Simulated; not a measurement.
# 1T-BiSeBr monolayer in a perpendicular field

Wanted: the out-of-plane response of the 1T-BiSeBr monolayer. A positive field points along +c.

Calculated with an electronic-structure code; plane-wave DFT, PBE-D3(BJ), built-in PAW.

**1. Set-up**

The cell holds 3 atoms: 1 Br, 1 Bi and 1 Se. Cell: a = 4.220 Å, b = 4.220 Å, c = 37.005 Å, α = 90.0°, β = 90.0°, γ = 120.0°. Vacuum lies along c.

Coordinates:

```cif
data_structure
_symmetry_space_group_name_H-M 'P 1'
_symmetry_Int_Tables_number 1
_cell_length_a 4.2200
_cell_length_b 4.2200
_cell_length_c 37.0051
_cell_angle_alpha 90.000
_cell_angle_beta 90.000
_cell_angle_gamma 120.000
_cell_volume 570.71
loop_
_atom_site_label
_atom_site_type_symbol
_atom_site_fract_x
_atom_site_fract_y
_atom_site_fract_z
_atom_site_occupancy
Br1 Br 0.66667 0.33333 0.45940 1
Bi2 Bi 0.00000 0.00000 0.50172 1
Se3 Se 0.33333 0.66667 0.54060 1
```

**2. Relaxing the slab**

The starting cell is a guess, so the in-plane lattice and the atoms are relaxed first, with the slab cut off from its images along the normal.

input.yaml

```yaml
crystal:
  lattice:
    - [4.22, 0.0, 0.0]
    - [-2.11, 3.654627204, 0.0]
    - [0.0, 0.0, 37.0051279199]
  atoms:
    - { symbol: Br, position: [0.6666666667, 0.3333333333, 0.4593957907] }
    - { symbol: Bi, position: [0.0, 0.0, 0.501722816] }
    - { symbol: Se, position: [0.3333333333, 0.6666666667, 0.5406042093] }
  periodic: [true, true, false]
kpoints:
  mp_grid: { grid: [12, 12, 1] }
hamiltonian:
  xc: pbe
  dispersion: d3bj
scf:
  occupations: { method: fermi_dirac, width: 0.05 }
  convergence: { dr2_threshold: 1.0e-09 }
relax:
  f_tol: 0.004
  max_steps: 90
  cell: {}
output:
  write_potential: true
  write_density: true
  volumetric_format: npy
```

Run with:

```
$ dft run input.yaml --threads 2 --pin off --max-ram 3072MiB --backend cpu --events-out ev --progress --plain --runs-dir out
```

Numbers of over 12 decimals in the logs are rounded to 6 here.

What it wrote:

```text
Warning: relax.cell: scf.convergence.dr2_threshold = 1e-9 eV is looser than the 1.77374832426e-10 eV advised for a relaxation that steers and ends on the stress (1e-10 eV for each atom of the cell: 3, times the square of relax.cell.stress_2d_tol = 0.05 N/m over 13.0 Å (the atoms' height at the walk's start and 5 Å past either face), 3.845e-2 GPa, over a crystal's default 0.05). What an SCF threshold leaves in a stress goes as its square root, and in the free energy as the threshold itself, and one threshold admits the most on a small cell: [figures from the program's tests cut] Set scf.convergence.dr2_threshold to 1.77374832426e-10 eV or tighter. [rest of the remark cut]
Engine: dft, x86_64-unknown-linux-gnu
Pseudopotentials: kind: paw
Pseudopotential: Br, paw, valence charge 7, recommended cutoff 420 eV (normal), Br.paw
Pseudopotential: Bi, paw, valence charge 15, recommended cutoff 420 eV (normal), Bi.paw
Pseudopotential: Se, paw, valence charge 16, recommended cutoff 420 eV (normal), Se.paw
Functional definition: PBE
  parameter kappa = 0.804
  parameter beta = 0.066725
  exchange = pbe_x(kappa = kappa, mu = beta*pi^2/3)
  correlation = pbe_c(beta = beta)
Crystal: 3 atoms, lattice volume = 570.713 Å³
Basis set: ecut = 420 eV, 11049 PW (Γ), exchange–correlation on 60×60×500 points (8 copies of the dense FFT grid, shifted against one another)
Bands: 23, of which v1, the nominal top of the filled ones, is band 19 counted from 1 (18 counted from 0)
Symmetry: 6 space group operations
Space group: P3m1 (ITA 156), of the structure as read, at distance tolerance 8.3e-5 Å
k-points: 19 of 144 (time reversal used)
Non-local potential: Br, projectors of the file, l = 0: 2, l = 1: 2, l = 2: 2
Non-local potential: Bi, projectors of the file, l = 0: 2, l = 1: 2, l = 2: 2, l = 3: 2
Non-local potential: Se, projectors of the file, l = 0: 2, l = 1: 2, l = 2: 3, l = 3: 1
PAW form: soft (Blöchl's): semilocal exchange-correlation on the pseudo side does not see the compensation charge
PAW one-centre angular grid: Br, 110 points (default); XC on 64 Gauss nodes
PAW one-centre angular grid: Bi, 590 points (default); XC on 64 Gauss nodes
PAW one-centre angular grid: Se, 590 points (default); XC on 64 Gauss nodes
Initial density: superposition of atomic densities (neutral atoms: chi_scale 0, normalization atom), corrected by the library's trained network
Initial wavefunctions: pseudopotential atomic-orbital guess
Functional: x = pbe(κ = 0.804, μ = 0.219515), c = pbe(β = 0.066725)
SCF iter   1: F=—  HF=-20650.939875 eV  |F-HF|=—  |Δ(HF+E_count)|=         —  Δρ=5.08e-4  dr2=1.20e-2  ethr=1.77e-3  ⟨swp⟩=15.9  Hψ=3486  notcnv=0
preconditioner: auto → Resta (q_TF=auto, 1.737 Å⁻¹)  ε∞=1.5  [insulator: Δε(μ)=1.196 eV  Ē_g=9.665 eV  σ=0.050 eV  W_gap=1.00  n_scr=38 (ndim 8)  ℏωp=6.6 eV  f_vac=0.816  D(μ)=0.00/eV (n_scr^D=0)  ε∞_Penn≈1.5  vacuum switching on, ρ_ref=6.8e-3 e/Å³]
SCF iter   2: F=—  HF=-20650.943693 eV  |F-HF|=—  |Δ(HF+E_count)|=   3.82e-3  Δρ=9.01e-4  dr2=3.61e-2  ethr=3.15e-5  ⟨swp⟩=4.5  Hψ=1252  notcnv=0
SCF iter   3: F=—  HF=-20650.940396 eV  |F-HF|=—  |Δ(HF+E_count)|=   3.30e-3  Δρ=2.52e-4  dr2=3.41e-3  ethr=3.15e-5  ⟨swp⟩=2.9  Hψ=625  notcnv=0
SCF iter   4: F=—  HF=-20650.940460 eV  |F-HF|=—  |Δ(HF+E_count)|=   6.42e-5  Δρ=9.64e-5  dr2=1.91e-4  ethr=8.97e-6  ⟨swp⟩=1.6  Hψ=502  notcnv=0
SCF iter   5: F=—  HF=-20650.940577 eV  |F-HF|=—  |Δ(HF+E_count)|=   1.17e-4  Δρ=3.47e-5  dr2=6.14e-6  ethr=5.04e-7  ⟨swp⟩=3.1  Hψ=728  notcnv=0
SCF iter   6: F=—  HF=-20650.940588 eV  |F-HF|=—  |Δ(HF+E_count)|=   1.08e-5  Δρ=7.82e-6  dr2=4.53e-7  ethr=1.62e-8  ⟨swp⟩=3.5  Hψ=965  notcnv=0
SCF iter   7: F=—  HF=-20650.940393 eV  |F-HF|=—  |Δ(HF+E_count)|=   1.95e-4  Δρ=2.07e-6  dr2=2.79e-8  ethr=1.19e-9  ⟨swp⟩=3.3  Hψ=934  notcnv=0
SCF iter   8: F=—  HF=-20650.940393 eV  |F-HF|=—  |Δ(HF+E_count)|=   1.87e-8  Δρ=5.82e-7  dr2=4.51e-9  ethr=7.33e-11  ⟨swp⟩=2.9  Hψ=824  notcnv=0
SCF iter   9: F=-20650.940393 eV  HF=-20650.940393 eV  |F-HF|=1.19e-9  |Δ(HF+E_count)|=   1.98e-8  Δρ=2.49e-7  dr2=7.94e-10  ethr=2.63e-12  ⟨swp⟩=12.7  Hψ=3575  notcnv=0
SCF 1 converged in 9 iterations: F = -20650.940393 eV  dr2 = 7.94e-10
  greatest PAW one-centre occupation: 1.000 electrons in one spin orbital (limit 2), on the Se atom at site 2 (counted from 0), in its partial waves of l = 2
relax step   1: F+E_penalty+E_count = -20650.94039321 eV  Δ(F+E_penalty+E_count) = +0.000e0 eV  max|allowed force component| = 1.517e0 eV/Å  Δτ_max = 0.0000 Å  P = +2.056 N/m  Ω = 570.713 Å³  fix = [c, alpha, beta]  reactions: c +0.000 N/m  (9 SCF iters, accepted)
Crystal: 3 atoms, lattice volume = 573.142 Å³
Basis set: ecut = 420 eV, 11109 PW (Γ), exchange–correlation on 60×60×500 points (8 copies of the dense FFT grid, shifted against one another)
Initial density: handed on by an earlier stage of this run
Initial wavefunctions: those handed on with the density
iter 1 solved again at ethr=6.14e-4 eV; its pass at ethr=3.10e-3 eV (dr2=2.33e-1 eV) is discarded
SCF iter   1: F=—  HF=-20651.224265 eV  |F-HF|=—  |Δ(HF+E_count)|=         —  Δρ=2.31e-3  dr2=2.64e-1  ethr=6.14e-4  ⟨swp⟩=2.0  Hψ=2947  notcnv=0
eigensolver tolerance schedule calibrated: the retry pair's looser diagonalisation under-reported the residual by θ = 0.12 (0.17/decade); ethr = c·dr2/N_el runs at the constant in force after the calibration composes with the one it found (an armed cap, an earlier calibration), c = 3.6e-2
preconditioner: auto → Resta (q_TF=auto, 1.736 Å⁻¹)  ε∞=1.5  [insulator: Δε(μ)=1.350 eV  Ē_g=9.320 eV  σ=0.050 eV  W_gap=1.00  n_scr=38 (ndim 8)  ℏωp=6.6 eV  f_vac=0.807  D(μ)=0.00/eV (n_scr^D=0)  ε∞_Penn≈1.5  vacuum switching on, ρ_ref=6.3e-3 e/Å³]
SCF iter   2: F=—  HF=-20651.314282 eV  |F-HF|=—  |Δ(HF+E_count)|=   9.00e-2  Δρ=4.82e-3  dr2=1.26e0  ethr=2.51e-4  ⟨swp⟩=6.1  Hψ=1395  notcnv=0  recentre
SCF iter   3: F=—  HF=-20651.193272 eV  |F-HF|=—  |Δ(HF+E_count)|=   1.21e-1  Δρ=1.14e-3  dr2=3.20e-2  ethr=2.51e-4  ⟨swp⟩=5.9  Hψ=1311  notcnv=0
SCF iter   4: F=—  HF=-20651.188748 eV  |F-HF|=—  |Δ(HF+E_count)|=   4.52e-3  Δρ=3.89e-4  dr2=7.61e-4  ethr=3.04e-5  ⟨swp⟩=3.5  Hψ=910  notcnv=0
SCF iter   5: F=—  HF=-20651.188821 eV  |F-HF|=—  |Δ(HF+E_count)|=   7.24e-5  Δρ=9.05e-5  dr2=4.01e-5  ethr=7.23e-7  ⟨swp⟩=3.5  Hψ=970  notcnv=0
SCF iter   6: F=—  HF=-20651.188817 eV  |F-HF|=—  |Δ(HF+E_count)|=   3.94e-6  Δρ=3.25e-5  dr2=8.98e-6  ethr=3.82e-8  ⟨swp⟩=3.8  Hψ=1003  notcnv=0
SCF iter   7: F=—  HF=-20651.188627 eV  |F-HF|=—  |Δ(HF+E_count)|=   1.90e-4  Δρ=8.33e-6  dr2=4.45e-7  ethr=8.54e-9  ⟨swp⟩=2.9  Hψ=801  notcnv=0
[...]
SCF iter   3: F=—  HF=-20651.192378 eV  |F-HF|=—  |Δ(HF+E_count)|=   8.63e-5  Δρ=2.08e-4  dr2=2.15e-3  ethr=2.12e-6  ⟨swp⟩=3.4  Hψ=751  notcnv=0  recentre
SCF iter   4: F=—  HF=-20651.192189 eV  |F-HF|=—  |Δ(HF+E_count)|=   1.89e-4  Δρ=1.07e-4  dr2=2.80e-4  ethr=2.12e-6  ⟨swp⟩=2.4  Hψ=543  notcnv=0
SCF iter   5: F=—  HF=-20651.192169 eV  |F-HF|=—  |Δ(HF+E_count)|=   2.07e-5  Δρ=3.37e-5  dr2=4.85e-6  ethr=7.36e-7  ⟨swp⟩=2.2  Hψ=548  notcnv=0
SCF iter   6: F=—  HF=-20651.192172 eV  |F-HF|=—  |Δ(HF+E_count)|=   3.07e-6  Δρ=9.75e-6  dr2=4.89e-7  ethr=1.28e-8  ⟨swp⟩=3.2  Hψ=879  notcnv=0
SCF iter   7: F=—  HF=-20651.191985 eV  |F-HF|=—  |Δ(HF+E_count)|=   1.87e-4  Δρ=2.54e-6  dr2=2.82e-8  ethr=1.29e-9  ⟨swp⟩=3.7  Hψ=899  notcnv=0
SCF iter   8: F=—  HF=-20651.191985 eV  |F-HF|=—  |Δ(HF+E_count)|=   5.16e-8  Δρ=5.35e-7  dr2=1.56e-9  ethr=7.42e-11  ⟨swp⟩=3.2  Hψ=744  notcnv=0
SCF iter   9: F=-20651.191985 eV  HF=-20651.191985 eV  |F-HF|=1.31e-10  |Δ(HF+E_count)|=   4.86e-9  Δρ=1.46e-7  dr2=1.19e-10  ethr=2.63e-12  ⟨swp⟩=12.2  Hψ=3359  notcnv=0
SCF 3 converged in 9 iterations: F = -20651.191985 eV  dr2 = 1.19e-10
relax step   3: F+E_penalty+E_count = -20651.19198474 eV  Δ(F+E_penalty+E_count) = -3.357e-3 eV  max|allowed force component| = 2.783e-1 eV/Å  Δτ_max = 0.0472 Å  P = -1.124 N/m  Ω = 572.042 Å³  energy of the carried Pulay correction = -2.839e-5 eV  fix = [c, alpha, beta]  reactions: c -0.000 N/m  (9 SCF iters, accepted)
[...]
relax step   4: F+E_penalty+E_count = -20651.21071483 eV  Δ(F+E_penalty+E_count) = -1.873e-2 eV  max|allowed force component| = 4.457e-2 eV/Å  Δτ_max = 0.0192 Å  P = -0.632 N/m  Ω = 561.404 Å³  energy of the carried Pulay correction = +2.006e-4 eV  fix = [c, alpha, beta]  reactions: c -0.000 N/m  (9 SCF iters, accepted)
[...]
relax step   5: F+E_penalty+E_count = -20651.21980199 eV  Δ(F+E_penalty+E_count) = -9.087e-3 eV  max|allowed force component| = 7.475e-2 eV/Å  Δτ_max = 0.0323 Å  P = -0.010 N/m  Ω = 545.528 Å³  energy of the carried Pulay correction = +5.504e-4 eV  fix = [c, alpha, beta]  reactions: c -0.000 N/m  (9 SCF iters, accepted)
[...]
relax step   6: F+E_penalty+E_count = -20651.22009551 eV  Δ(F+E_penalty+E_count) = -2.935e-4 eV  max|allowed force component| = 1.751e-2 eV/Å  Δτ_max = 0.0058 Å  P = +0.015 N/m  Ω = 544.432 Å³  energy of the carried Pulay correction = +5.750e-4 eV  fix = [c, alpha, beta]  reactions: c +0.000 N/m  (8 SCF iters, accepted)
[...]
relax step   7: F+E_penalty+E_count = -20651.22011619 eV  Δ(F+E_penalty+E_count) = -2.069e-5 eV  max|allowed force component| = 8.751e-4 eV/Å  Δτ_max = 0.0018 Å  P = -0.001 N/m  Ω = 544.518 Å³  energy of the carried Pulay correction = +5.730e-4 eV  fix = [c, alpha, beta]  reactions: c -0.000 N/m  (7 SCF iters, accepted)
Initial wavefunctions: pseudopotential atomic-orbital guess (no wavefunctions were taken with the density)
iter 1 solved again at ethr=1.31e-6 eV; its pass at ethr=3.10e-3 eV (dr2=4.99e-4 eV) is discarded
SCF iter   1: F=—  HF=-20651.219569 eV  |F-HF|=—  |Δ(HF+E_count)|=         —  Δρ=1.92e-5  dr2=3.74e-7  ethr=1.31e-6  ⟨swp⟩=5.8  Hψ=5039  notcnv=0
eigensolver tolerance schedule: the retry pair's looser diagonalisation over-reported the residual by 1334.94 of it (diagonalisation noise at 1.31 of the residual, at the tolerance the schedule requests for it); recorded, not acted on — ethr = c·dr2/N_el stays at c = 1.0e-1
preconditioner: auto → Resta (q_TF=auto, 1.751 Å⁻¹)  ε∞=1.5  [insulator: Δε(μ)=1.663 eV  Ē_g=9.260 eV  σ=0.050 eV  W_gap=1.00  n_scr=20 (ndim 8)  ℏωp=6.8 eV  f_vac=0.803  D(μ)=0.00/eV (n_scr^D=0)  ε∞_Penn≈1.5  vacuum switching on, ρ_ref=6.2e-3 e/Å³]
SCF iter   2: F=—  HF=-20651.219555 eV  |F-HF|=—  |Δ(HF+E_count)|=   1.41e-5  Δρ=9.68e-6  dr2=1.81e-7  ethr=9.84e-10  ⟨swp⟩=4.5  Hψ=1272  notcnv=0
SCF iter   3: F=—  HF=-20651.219555 eV  |F-HF|=—  |Δ(HF+E_count)|=   2.00e-7  Δρ=5.36e-6  dr2=9.99e-7  ethr=4.76e-10  ⟨swp⟩=3.1  Hψ=763  notcnv=0  recentre
SCF iter   4: F=—  HF=-20651.219555 eV  |F-HF|=—  |Δ(HF+E_count)|=   7.39e-8  Δρ=2.09e-6  dr2=2.45e-8  ethr=4.76e-10  ⟨swp⟩=2.6  Hψ=613  notcnv=0
SCF iter   5: F=—  HF=-20651.219555 eV  |F-HF|=—  |Δ(HF+E_count)|=   4.11e-9  Δρ=8.77e-7  dr2=1.08e-9  ethr=6.45e-11  ⟨swp⟩=2.5  Hψ=615  notcnv=0
SCF iter   6: F=-20651.219555 eV  HF=-20651.219555 eV  |F-HF|=2.55e-11  |Δ(HF+E_count)|=   1.54e-9  Δρ=1.43e-7  dr2=7.94e-11  ethr=2.63e-12  ⟨swp⟩=16.5  Hψ=3870  notcnv=0
SCF 8 converged in 6 iterations: F = -20651.219555 eV  dr2 = 7.94e-11
relax step   8: F+E_penalty+E_count = -20651.21955499 eV  Δ(F+E_penalty+E_count) = +5.612e-4 eV  max|allowed force component| = 8.520e-4 eV/Å  Δτ_max = 0.0000 Å  P = -0.001 N/m  Ω = 544.518 Å³  fix = [c, alpha, beta]  reactions: c -0.000 N/m  stress off target by 1.38e-3 N/m on what of the cell is left free  SCF on the basis re-selected at this cell (its energy is not comparable with the rows above)  (6 SCF iters)
basis re-selected at this cell: Δ(F+E_penalty+E_count) = +5.612e-4 eV, ΔP = -0.000 N/m vs the last step (what re-selecting the basis moved, of the pressure what is left beyond the Pulay correction that the steps carried, after the strain that the cell walked since its last selection, with what the two solves' SCF thresholds leave and, on support functions, any second-order correction that the steps lacked; it is no m [...]
SCF converged after 6 iterations
Free energy (F): -20651.219555 eV
Harris-Foulkes:  -20651.219555 eV  (|F-HF|=2.55e-11)
Internal energy: -20651.219555 eV  (E = F + TS)
E sigma→0 (E₀):  -20651.219555 eV
Fermi energy:    -5.437150 eV
--- Per-component energies (eV) ---
  E_band       = -1021.930006
  E_kinetic    = 551.473987
  E_local      = -72640.182950  (includes V_loc(G=0)·N_el)
  E_nonlocal   = 36.694191
  E_hartree    = 35726.992714
  E_xc         = -519.934251
  E_vxc        = -345.551879  (∫ρ·V_xc dr)
  E_paw        = -14820.504334  (= ΣΔE_a)
  E_vpaw       = -78.347116  (= ΣTr[D̂ρ^β])
  E_aug_tail   = -0.000992  (compensation charges beyond the density's cutoff)
  E_ewald      = 31014.939159
  E_disp       = -0.697078  (pairwise vdW)
  E_smearing   = -0.000000  (= −TS)
  E_closure    = -0.000000  (closes the sum)
  Σ components = -20651.219555   (vs F -20651.219555, Δ=0.00e0)
--- Forces (eV/Å), atoms counted from 1 ---
  atom   1  Br     0.00000000     0.00000000     0.00085211
  atom   2  Bi     0.00000000     0.00000000    -0.00036723
  atom   3  Se    -0.00000000     0.00000000    -0.00048455
  max |Σ_I F_I| component: 3.36e-7 eV/Å
--- 2D stress c σ (N/m, compression-positive) ---
       -0.001385       0.000000      -0.000000
        0.000000      -0.001385       0.000000
       -0.000000       0.000000      -0.000000
  P = ½ c Tr σ = -0.0014 N/m
--- Band table (eV; the first three rows and the last of 19) ---
  k-point 0: bands = [... 15 lower, -7.6786, -7.0027, -7.0027, -6.6996, -4.6737, -3.3936, -3.3936, -0.6603]
  k-point 1: bands = [... 15 lower, -7.7745, -7.3337, -7.0276, -6.4584, -4.3625, -3.4584, -3.2881, -0.5459]
  k-point 2: bands = [... 15 lower, -8.0115, -7.6034, -7.0954, -6.3607, -4.0254, -3.1985, -3.0407, -0.3287]
  k-point 18: bands = [... 15 lower, -9.4733, -7.7788, -7.5558, -6.7652, -3.0074, -2.5914, -1.9604, 1.3630]
  the weakly bound empty levels are not read free of the cell's end (no_gap_told)
--- Relaxed structure (7 steps of the walk, 7 accepted, 1 SCFs on fresh bases) ---
  F+E_penalty+E_count = -20651.21955499 eV   max|allowed force component| = 8.520e-4 eV/Å   (the final SCF, on the basis selected at the relaxed cell)
  cell:  # Å, volume = 544.5179 Å³
    - [4.122017, 0.0, 0]
    - [-2.061009, 3.569772, 0]
    - [0, 0, 37.0051279199]
  atoms:
    - { symbol: Br, position: [0.666667, 0.333333, 0.451672] }
    - { symbol: Bi, position: [2.6711173313642385e-18, 7.631763803897829e-19, 0.503759] }
    - { symbol: Se, position: [0.333333, 0.666667, 0.546291] }
```

Wall time 3.5 min (2 threads of Intel Xeon at 2.50GHz (Skylake/Cascade Lake), shared host); peak memory 0.81 GiB.

Relaxation path:

```
step  energy less that of the first step (eV)  largest force component (eV/Å)  volume (Å³)
   1                                   0.0000                          1.5172       570.71
   2                                  -0.2482                          0.2074       573.14
   3                                  -0.2516                          0.2783       572.04
   4                                  -0.2703                          0.0446       561.40
   5                                  -0.2794                          0.0747       545.53
   6                                  -0.2797                          0.0175       544.43
   7                                  -0.2797                          0.0009       544.52
  8*                                  -0.2792                          0.0009       544.52
```

Relaxation steps marked * repeat the geometry before them on a plane-wave basis chosen anew for their cell, so energy and pressure can jump there.

Forces are held to the 6 operations that the run works with; a distortion that breaks them can't arise in this run.

```csv
cell as run,before,after,change
a (Å),4.220,4.122,-2.3 %
b (Å),4.220,4.122,-2.3 %
```

The atoms that moved most (Å, along periodic axes as changes of fractional coordinates times the final cell, across vacuum about the mean position):

| atom | dx | dy | dz | length |
| --- | --- | --- | --- | --- |
| Br1 | 0.000 | 0.000 | -0.286 | 0.286 |
| Se3 | 0.000 | 0.000 | 0.210 | 0.210 |
| Bi2 | 0.000 | 0.000 | 0.075 | 0.075 |

Final coordinates:

```xyz
3
Lattice="4.1220 0.0000 0.0000 -2.0610 3.5698 0.0000 0.0000 0.0000 37.0051" Properties=species:S:1:pos:R:3
Br    2.0610    1.1899   16.7142
Bi    0.0000    0.0000   18.6417
Se    0.0000    2.3798   20.2156
```

The lattice constant a goes from 4.220 to 4.122 Å.

(Part 1 of 2 ends here.)

[Logs are printed without paths, hosts, clocks, repeated set-up lines and the standing remarks that a program may print on its own settings, such as how far it seeks lower states.]

[Hosts, paths, dates, database ids (printed as entryN), source tags and the programs' standing remarks are cut or masked in the printed files.]

[Maps of the electrostatic potential energy from the program leave out the sawtooth potential of an applied field or a dipole correction, so their vacuum need not be flat; planar profiles and work functions include it.]
